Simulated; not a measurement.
# C(111) with SH on 25 % of the top atoms and H on the rest: bands and core levels, part 3 of 3

Aim: core-level components, unfolded bands and work function of C(111) with SH on 25 % of the top atoms and H on the rest.

DFT, PBE, plane-wave PAW, default files, scalar-relativistic.

So far, gap on the k-mesh (eV): step 2 (relaxation) 2.87.

## (3) Bands by layer (continued)

From the valence-band maximum. Planar mean, electrostatic potential against z:

```tsv
z (Å)	planar mean, electrostatic potential (eV)
0	4.28
1	3.77
2	3.70
3	3.70
4	3.70
5	3.68
6	3.42
7	-1.24
8	-14.5
9	-7.55
10	-13.3
11	-9.33
12	-11.6
13	-10.4
14	-1.31
15	-0.661
16	4.50
17	4.78
18	4.79
19	4.79
20	4.79
21	4.68
```

The intensity has structure finer than the step of the table below, so its rows give means over 1 eV, whole bins alone (the curve runs from -22.3 to 1.42 eV). Peaks (eV: height): S K-beta -3.8: 56.3, -1.2: 99.8; S K-beta, E along x -3.8: 69.3, -1.2: 73.4; S K-beta, E along y -1.2: 205; S K-beta, E along z -3.8: 65.1; S L2,3 -13.4: 99.7, -3.8: 22.0.

Shapes are the site's partial DOS without matrix elements, which overweights lines from ligand s bands. The intensity by emission energy less the core level's binding energy, zero at the valence-band maximum; means over each step; 7 of 9 lines; values in % of the unpolarised maximum:

```tsv
emission energy less the core level's binding energy (eV)	S K-beta	S K-beta, E along x	S K-beta, E along y	S K-beta, E along z	S L2,3	C K	C K, E along x
-21	0.199	0.148	0.142	0.307	0.0832	0.361	0.308
-20	0.344	0.181	0.169	0.683	0.324	2.32	2.43
-19	0.578	0.236	0.209	1.29	1.04	5.41	5.64
-18	0.805	0.319	0.266	1.83	2.13	8.39	9.10
-17	1.05	0.449	0.346	2.36	4.91	11.1	12.2
-16	1.33	0.669	0.471	2.84	10.4	15.0	16.2
-15	1.43	1.08	0.665	2.55	20.8	16.1	18.0
-14	1.71	2.07	1.04	2.02	65.4	16.0	17.2
-13	1.79	2.56	1.25	1.56	75.1	16.1	17.2
-12	1.83	1.98	1.15	2.36	14.9	22.2	25.8
-11	3.21	2.94	1.75	4.93	14.9	37.8	34.9
-10	3.91	3.34	2.03	6.37	8.07	31.8	29.4
-9	5.29	5.78	3.23	6.87	2.12	25.6	27.7
-8	12.8	14.0	7.41	16.9	5.04	57.3	51.2
-7	18.9	21.5	10.9	24.2	4.18	60.9	57.4
-6	27.8	38.5	18.1	26.9	6.26	78.4	77.3
-5	40.2	57.9	26.6	36.0	11.0	90.9	85.9
-4	52.4	64.5	32.4	60.4	17.8	90.5	86.8
-3	44.0	45.8	36.2	49.9	8.96	76.5	78.2
-2	58.9	43.2	99.1	34.3	1.42	52.7	52.3
-1	84.5	62.4	174	17.2	0.499	26.2	27.7
0	20.9	15.9	42.9	4.02	0.0636	6.47	8.64
```

Shapes are the site's partial DOS without matrix elements, which overweights lines from ligand s bands. Emission peaks, by row, the first 40 of 44 rows:

```tsv
line	energy (eV)	height (%)
S K-beta	-3.759	56.36
S K-beta	-1.209	100
S K-beta, E along x	-5.009	60.35
S K-beta, E along x	-3.759	69.37
S K-beta, E along x	-1.209	73.46
S K-beta, E along y	-3.609	34.93
S K-beta, E along y	-1.159	204.9
S K-beta, E along z	-10.11	6.726
S K-beta, E along z	-3.759	65.14
S L2,3	-13.36	100
S L2,3	-11.06	16.93
S L2,3	-7.909	5.421
S L2,3	-5.109	11.9
S L2,3	-3.759	22.06
C K	-15.81	16.65
C K	-14.56	18.47
C K	-13.26	16.79
C K	-10.76	40.75
C K	-7.509	65.4
C K	-5.859	84.58
C K	-4.509	100
C K, E along x	-17.06	12.88
C K, E along x	-15.76	18.42
C K, E along x	-14.56	21.18
C K, E along x	-13.21	17.53
C K, E along x	-10.91	36.04
C K, E along x	-7.309	59.94
C K, E along x	-5.809	85.45
C K, E along x	-4.609	91.5
C K, E along y	-17.06	12.88
C K, E along y	-15.76	18.4
C K, E along y	-14.56	21.17
C K, E along y	-13.21	17.46
C K, E along y	-10.86	36.07
C K, E along y	-7.309	59.93
C K, E along y	-5.809	86.94
C K, E along y	-4.609	91.41
C K, E along z	-15.81	13.17
C K, E along z	-13.31	15.44
C K, E along z	-10.61	51.56
```

Recipe: projected DOS times atomic cross section and asymmetry factor (linear light, 54.7° from the polarisation), occupied states only, Fermi edge at 300 K, a Lorentzian width of 0.05 eV growing by 0 eV per eV of binding energy, and a resolution of 0.6 eV. Each atom is damped by exp[−depth/(λ cos θ)], θ = 30° from the normal, λ from the universal curve. Curves are cut 10 eV under the photon energy, above any shell that the free atom's threshold puts out of reach, or at the lower edge of the window: 10.7 eV at 21.2 eV, 22.3 eV at 40.8 eV, 22.3 eV at 1486.7 eV, 22.3 eV at 5950 eV and 22.3 eV at 9251.7 eV. Matrix elements of the solid and inelastic losses aren't modelled, nor non-dipole terms, which matter above 3 keV.

How the area divides among the shells (%):

```tsv
shell	21.2 eV	40.8 eV	1486.7 eV	5950 eV	9251.7 eV
S 3s	0.0	1.1	18.1	32.6	37.0
S 3p	3.8	1.9	12.1	6.2	4.7
H 1s	6.1	3.7	0.2	0.1	0.1
C 2s	2.0	16.0	63.3	59.6	57.3
C 2p	88.1	77.3	6.3	1.5	0.9
```

Cross sections used, in Mb an electron:

```tsv
shell	21.2 eV	40.8 eV	1486.7 eV	5950 eV	9251.7 eV
S 3s	-	0.21	9.8e-4	3.4e-5	1.0e-5
S 3p	1.1	0.14	2.5e-4	2.5e-6	5.0e-7
H 1s	1.9	0.29	3.0e-6	2.7e-8	6.0e-9
C 2s	0.58	0.56	3.1e-4	5.1e-6	1.3e-6
C 2p	2.7	0.84	9.8e-6	4.0e-8	6.5e-9
```

Regions along c: top from 12.6 to 18.9 Å, middle from 9.2 to 12.6 Å, bottom from 3.0 to 9.2 Å. The top region's edge passes close to a layer, so the weights are only a guide.

States with weight above 0.08 nearest the zero at K of the zone, within the window kept, -6.6 to 7.4 eV (levels that the program groups as degenerate share a row):

```tsv
E (eV)	weight, total	weight, top	weight, middle	weight, bottom
-5.16	0.62	0.12	0.18	0.33
-4.96	0.57	0.07	0.35	0.16
-4.90	0.54	0.03	0.30	0.20
-4.88	0.14	0.01	0.08	0.05
-4.76	0.57	0.12	0.34	0.12
-4.48	0.75	0.25	0.26	0.24
-3.41	0.15	0.13	0.02	0.00
-1.00	0.24	0.23	0.01	0.00
3.88	0.21	0.19	0.02	0.00
4.50	0.34	0.29	0.05	0.00
```

States with weight above 0.08 nearest the zero at Γ of the zone, within the window kept, -6.6 to 7.4 eV (levels that the program groups as degenerate share a row):

```tsv
E (eV)	weight, total	weight, top	weight, middle	weight, bottom
-2.00	0.98	0.10	0.72	0.16
-1.99	1.00	0.09	0.73	0.17
-1.39	0.93	0.19	0.45	0.29
-1.38	0.24	0.10	0.07	0.07
-1.06	1.00	0.21	0.34	0.45
-1.01	0.87	0.18	0.29	0.40
-0.01	1.00	0.12	0.53	0.35
0.00	0.99	0.12	0.53	0.34
2.87	0.98	0.02	0.05	0.83
3.42	0.64	0.60	0.00	0.01
```

States with weight above 0.08 nearest the zero at M of the zone, within the window kept, -6.6 to 7.4 eV (levels that the program groups as degenerate share a row):

```tsv
E (eV)	weight, total	weight, top	weight, middle	weight, bottom
-4.24	0.90	0.19	0.29	0.42
-4.24	0.10	0.02	0.03	0.04
-4.04	0.20	0.18	0.02	0.00
-3.16	0.87	0.14	0.46	0.27
-3.00	0.15	0.06	0.06	0.03
-2.94	0.88	0.10	0.49	0.29
-2.93	0.09	0.01	0.05	0.03
-1.38	0.11	0.10	0.01	0.00
3.42	0.17	0.15	0.03	0.00
3.97	0.23	0.22	0.01	0.00
```

The largest force component on a free atom is 0.018 eV/Å, so the atoms are at rest for these settings too.

## (4) Core levels by total-energy differences

XPS shifts tell sites apart. Each chosen atom gets a core hole in a self-consistent pass of its own.

Input file input.yaml:

```yaml
crystal:
  lattice:
    - [5.044499777, 0.0, 0.0]
    - [2.5222498885, 4.3686649563, 0.0]
    - [0.0, 0.0, 21.8036689229]
  atoms:
    - { symbol: H, position: [0.2747074872, -0.1383045908, 0.6849306347] }
    - { symbol: S_h, position: [-0.0276036949, 0.0138468702, 0.6721636593] }
    - { symbol: H, position: [0.504245281, 0.0019746489, 0.6338885803] }
    - { symbol: H, position: [-1.45595e-05, 0.5000699423, 0.633833684] }
    - { symbol: H, position: [0.5041646121, 0.493658109, 0.633878307] }
    - { symbol: C_h, position: [-0.0004477939, 9.17117e-05, 0.5852370497] }
    - { symbol: C, position: [0.5006184067, 0.0003776894, 0.5833484833] }
    - { symbol: C, position: [0.0004322378, 0.4997565706, 0.5833440319] }
    - { symbol: C_h, position: [0.5007071448, 0.4988033062, 0.5833371659] }
    - { symbol: C_h, position: [0.8337952645, 0.3334323936, 0.561368004] }
    - { symbol: C, position: [0.3333494013, 0.3332505635, 0.5607027521] }
    - { symbol: C, position: [0.8336683528, 0.8326529521, 0.5613247188] }
    - { symbol: C, position: [0.333806294, 0.8330112035, 0.5620925436] }
    - { symbol: C, position: [0.8339828613, 0.3319829135, 0.4900919429] }
    - { symbol: C, position: [0.3334894878, 0.3332207775, 0.4898600296] }
    - { symbol: C, position: [0.8339792521, 0.8338783394, 0.4900587607] }
    - { symbol: C, position: [0.3318560414, 0.8339758136, 0.4903024094] }
    - { symbol: C_h, position: [0.1666583971, 0.1665521059, 0.4664291961] }
    - { symbol: C, position: [0.6667883423, 0.1665514597, 0.4663434418] }
    - { symbol: C, position: [0.1666474078, 0.66667688, 0.4664194981] }
    - { symbol: C, position: [0.6665865536, 0.6666180615, 0.4668064471] }
    - { symbol: C, position: [0.166666667, 0.166666667, 0.395568844] }
    - { symbol: C, position: [0.666666667, 0.166666667, 0.395568844] }
    - { symbol: C, position: [0.166666667, 0.666666667, 0.395568844] }
    - { symbol: C, position: [0.666666667, 0.666666667, 0.395568844] }
    - { symbol: C, position: [0.0, 0.0, 0.371955749] }
    - { symbol: C, position: [0.5, 0.0, 0.371955749] }
    - { symbol: C, position: [0.0, 0.5, 0.371955749] }
    - { symbol: C, position: [0.5, 0.5, 0.371955749] }
    - { symbol: H, position: [0.0, 0.0, 0.321046885] }
    - { symbol: H, position: [0.5, 0.0, 0.321046885] }
    - { symbol: H, position: [0.0, 0.5, 0.321046885] }
    - { symbol: H, position: [0.5, 0.5, 0.321046885] }
kpoints:
  mp_grid: { grid: [6, 6, 1] }
scf:
  occupations: { method: fermi_dirac, width: 0.02 }
  n_extra_bands: 23
hamiltonian:
  xc: pbe
  pseudopotentials: { kind: paw }
output:
  forces: true
  write_potential: true
  volumetric_format: []
  core_levels:
    shells: { S_h: "2p", C_h: "1s" }
    counted_from: conduction_bottom
    add_spin: false
efield:
  axis: 3
  dipole_correction: true
```

On the command line:

```bash
$ dft run input.yaml --threads 4 --pin off --max-ram 11264MiB --backend cpu --events-out ev --progress --plain --runs-dir out
```

Numbers of over 12 decimals in the logs are rounded to 6 here.

The log of the run:

```text
[...]
Crystal: 33 atoms, lattice volume = 480.503 Å³
Basis set: ecut = 420 eV, 9499 PW (Γ), exchange–correlation on 72×72×300 points (8 copies of the dense FFT grid, shifted against one another)
Bands: 78, of which v1, the nominal top of the filled ones, is band 55 counted from 1 (54 counted from 0)
Symmetry: 1 space group operations
[...]
k-points: 20 of 36 (time reversal used)
[...]
SCF iter   1: F=—  HF=-7050.310851 eV  |F-HF|=—  |Δ(HF+E_count)|=         —  Δρ=3.33e-3  dr2=1.72e-1  ethr=1.77e-3  p=0.048 e·Å  D=1.80e-2 V/Å  ΔV_dip=-0.39 eV  dr2_dipole=9.29e-2  V_vac-E_F(+/−)=2.77/3.16 eV  ⟨swp⟩=16.1  Hψ=12696  notcnv=0  defer=171
[...]
SCF iter   8: F=-7050.273369 eV  HF=-7050.273369 eV  |F-HF|=1.90e-9  |Δ(HF+E_count)|=   6.94e-8  Δρ=2.09e-6  dr2=1.73e-8  ethr=9.09e-11  p=-0.133 e·Å  D=-5.02e-2 V/Å  ΔV_dip=1.09 eV  dr2_dipole=6.44e-13  V_vac-E_F(+/−)=3.35/2.26 eV  ⟨swp⟩=31.0  Hψ=18489  notcnv=0
SCF 1 converged in 8 iterations: F = -7050.273369 eV  dr2 = 1.73e-8
[...]
── core hole 1/5: 2p of S_h 1 ──
── 2p of S_h 1: 164.377 eV over the cell without the hole, in 27 iterations ──
── core hole 2/5: 1s of C_h 5 ──
── 1s of C_h 5: 286.373 eV over the cell without the hole, in 22 iterations ──
── core hole 3/5: 1s of C_h 8 ──
── 1s of C_h 8: 286.648 eV over the cell without the hole, in 20 iterations ──
── core hole 4/5: 1s of C_h 9 ──
── 1s of C_h 9: 287.159 eV over the cell without the hole, in 21 iterations ──
── core hole 5/5: 1s of C_h 17 ──
── 1s of C_h 17: 287.236 eV over the cell without the hole, in 17 iterations ──
SCF converged after 8 iterations
Free energy (F): -7050.273369 eV
[...]
Internal energy: -7050.273369 eV  (E = F + TS)
E sigma→0 (E₀):  -7050.273369 eV
Fermi energy:    2.746845 eV
Dipole field:    D = -0.050180 V/Å  (p = -0.133249 e·Å, saw-weighted, corrected)
Work function:   Φ+ = 3.3493 eV   Φ− = 2.2551 eV
[...]
--- Forces (eV/Å), atoms counted from 1 ---
  atom   1  H      -0.00060989     0.00032666     0.00281983
  atom   2  S_h    -0.00104706    -0.00140732    -0.00290739
  atom   3  H      -0.00157421     0.00080681    -0.00114007
  atom   4  H       0.00042947    -0.00014899     0.00095916
  atom   5  H      -0.00047149    -0.00003891     0.00073505
  atom   6  C_h    -0.00463663     0.00734622    -0.00633475
  atom   7  C       0.00780949    -0.01041627    -0.00346948
  atom   8  C      -0.01062721     0.00161143     0.00424507
  atom   9  C_h     0.00431476     0.00100131     0.00997403
  atom  10  C_h     0.00318148    -0.00479659    -0.00944670
  atom  11  C      -0.00254891     0.00622469    -0.00464967
  atom  12  C       0.01830536    -0.00190722     0.01439637
  atom  13  C      -0.01197465     0.00493784    -0.00433364
  atom  14  C       0.00158125     0.00322406    -0.01018842
  atom  15  C      -0.00060100    -0.00882219    -0.00351333
  atom  16  C      -0.00811964     0.00353081     0.00712060
  atom  17  C       0.00987489     0.00313233    -0.00161361
  atom  18  C_h    -0.00111530    -0.00003215     0.00235707
  atom  19  C       0.00057408     0.00093340     0.00018717
  atom  20  C       0.00148697     0.00151834     0.00491464
  atom  21  C       0.00161785     0.00233690    -0.00220090
  atom  22  C      -0.01863345    -0.03895808    -0.91683940
  atom  23  C       0.02101663    -0.01199183    -0.94819543
  atom  24  C       0.02365681     0.03080851    -0.92125791
  atom  25  C      -0.03155527     0.01180663    -0.78253120
  atom  26  C      -0.00049773     0.00050093     0.74599471
  atom  27  C       0.00019803     0.00350720     0.78404066
  atom  28  C       0.00325501    -0.00216011     0.81034432
  atom  29  C      -0.00269924    -0.00209518     0.78147232
  atom  30  H       0.00024937    -0.00045990     0.10984003
  atom  31  H      -0.00003897    -0.00364164     0.11218694
  atom  32  H      -0.00348868     0.00182602     0.11494192
  atom  33  H       0.00267469     0.00150503     0.11198788
  max |Σ_I F_I| component: 1.04e-4 eV/Å
--- Band table (eV; the first three rows and the last of 20) ---
  k-point 0: bands = [... 51 lower, 0.2426, 0.2992, 1.2964, 1.3057, 4.1783, 4.7261, 5.2749, 5.7332, ... 19 higher]
  k-point 1: bands = [... 51 lower, -0.0730, 0.1171, 0.6043, 1.0399, 4.3503, 4.9028, 5.2856, 5.9148, ... 19 higher]
  k-point 2: bands = [... 51 lower, -0.8084, -0.3689, 0.2712, 0.4021, 4.8448, 5.1941, 5.3634, 6.3970, ... 19 higher]
  k-point 19: bands = [... 51 lower, -0.6580, -0.4167, -0.3588, 0.3141, 5.1801, 5.5302, 5.6124, 5.6339, ... 19 higher]
--- Core levels from the conduction bottom, as differences alone (as output.core_levels.counted_from types it; a hole's nearest image at 5.0 Å) ---
  the holes have no spin, as output.core_levels.add_spin types it
  atom         alike  shell      binding/eV   shift/eV difference/eV images/eV   SCF
  S_h 1            1     2p               –     +0.000       164.377         –    27
  C_h 5            1     1s               –     +0.000       286.373         –    22
  C_h 8            1     1s               –     +0.275       286.648         –    20
  C_h 9            1     1s               –     +0.786       287.159         –    21
  C_h 17           1     1s               –     +0.863       287.236         –    17
  the dataset of S_h with a 2p hole: scattering error 0.001 eV (0.001 eV in the local channel); free atom: scalar-relativistic, large and small components
  the two lines of S_h's 2p: 2p1/2 +0.804 eV and 2p3/2 -0.402 eV off its levels, 1 : 2 in strength
  the dataset of C_h with a 1s hole: scattering error 0.003 eV (0.001 eV in the local channel); free atom: scalar-relativistic, large and small components
```

Run time: 4.7 min. Hardware: 4 threads of Arm Neoverse V2, shared host; peak memory 1.4 GiB; 18 min of CPU time.

Each level is the free energy with the hole less that without it. The electron stays in the lowest empty state, so these are excitation energies, not binding energies. The hole's nearest image is 5.0 Å away, and the holes carry no spin, so absolute levels are rough.

```tsv
atom	region	shell	level (eV)	shift (eV)	j lines (eV)	doubts
S2	adsorbate	2p	164.38	-	165.18 / 163.97	-
C6	layer 1	1s	286.37	-0.86	-	-
C9	layer 1	1s	286.65	-0.59	-	-
C10	layer 2	1s	287.16	-0.08	-	-
C18	middle	1s	287.24	+0.00	-	-
```

Levels of p, d and f shells are means over their two j lines, weighted by degeneracy; the splitting comes from the atom's own solve. Shifts count from the last listed atom of each element. With the electron kept in the cell, its attraction to the hole differs by site and enters these shifts.

The C 1s lines of the listed atoms alone (other atoms of the cell aren't counted), as Gaussians 0.3 eV wide, no depth weighting. The intensity by C 1s level; read off at these points:

C 1s level (eV), intensity (%) and a bar:
```
   285.80          0 
   286.00          1 
   286.20         21 ######
   286.40         59 ##################
   286.42         59 ##################
   286.60         59 ##################
   286.80         27 ########
   287.00         35 ##########
   287.20        100 ##############################
   287.40         32 ##########
   287.60          1 
   287.80          0
```

## (5) What came out

```json
{"ionisation potential": "4.79 eV (upper face; lower face 3.70 eV)", "electron affinity (Kohn–Sham)": "1.92 eV (slab's lowest empty level against the upper vacuum)", "C core shifts among the listed atoms, from the last listed one": "-0.86 to +0.00 eV"}
```

**Reading.** The valence top of C(111) with SH on 25 % of the top atoms and H on the rest lies 4.79 eV (upper face; lower face 3.70 eV) below the vacuum and the lowest empty level 1.92 eV below the vacuum of the upper face. That empty level sits on the lower face (84 % of its weight), so it is a surface level and no edge of the bulk's conduction band; it lies 0.82 eV below the vacuum of that face. Only the strongest levels a point were stored, too few to count surface states. The upper face's value lies 1.09 eV above that of the hydrogen-covered lower face; the difference is the dipole step of the groups. Core shifts: C -0.86 to +0.00 eV. Among the sites run, the most bound C 1s level is that of C18 (middle), bonded to 4 C; the least bound, 0.86 eV shallower, that of C6 (layer 1), bonded to 3 C and 1 S. These are excitation energies with the electron kept in the cell, so its attraction to the hole, which differs by site, enters the order. At 21.2 eV the valence spectrum has its highest listed peaks within 10.2 eV at 4.6 eV (C 2p), 6.0 eV (C 2p), 7.5 eV (C 2p) and 10.1 eV (C 2p). At 1486.7 eV the valence spectrum has its highest listed peaks within 21.9 eV at 10.1 eV (C 2s), 10.9 eV (C 2s), 13.3 eV (S 3s), 14.6 eV (C 2s) and 15.8 eV (C 2s). The shell named is the one with most of the intensity, cross sections included, not always the one with most states there. In the main run, from 1486.7 eV towards hard X-rays the S 3s share grows by 19 points, as its cross section falls more slowly with photon energy than those of the shells it gains on. The slab's own atoms span 4.7 Å, so bulk bands appear as a few quantum-well levels, and states of the two faces can mix. The affinity uses the Kohn–Sham gap, which is too small, so the true affinity is lower and the true ionisation potential usually higher.

[Logs are printed without paths, hosts, clocks, repeated set-up lines and the standing remarks that a program may print on its own settings, such as how far it seeks lower states.]

[Hosts, paths, dates, database ids (printed as entryN), source tags and the programs' standing remarks are cut or masked in the printed files.]

[Maps of the electrostatic potential energy from the program leave out the sawtooth potential of an applied field or a dipole correction, so their vacuum need not be flat; work functions include it.]
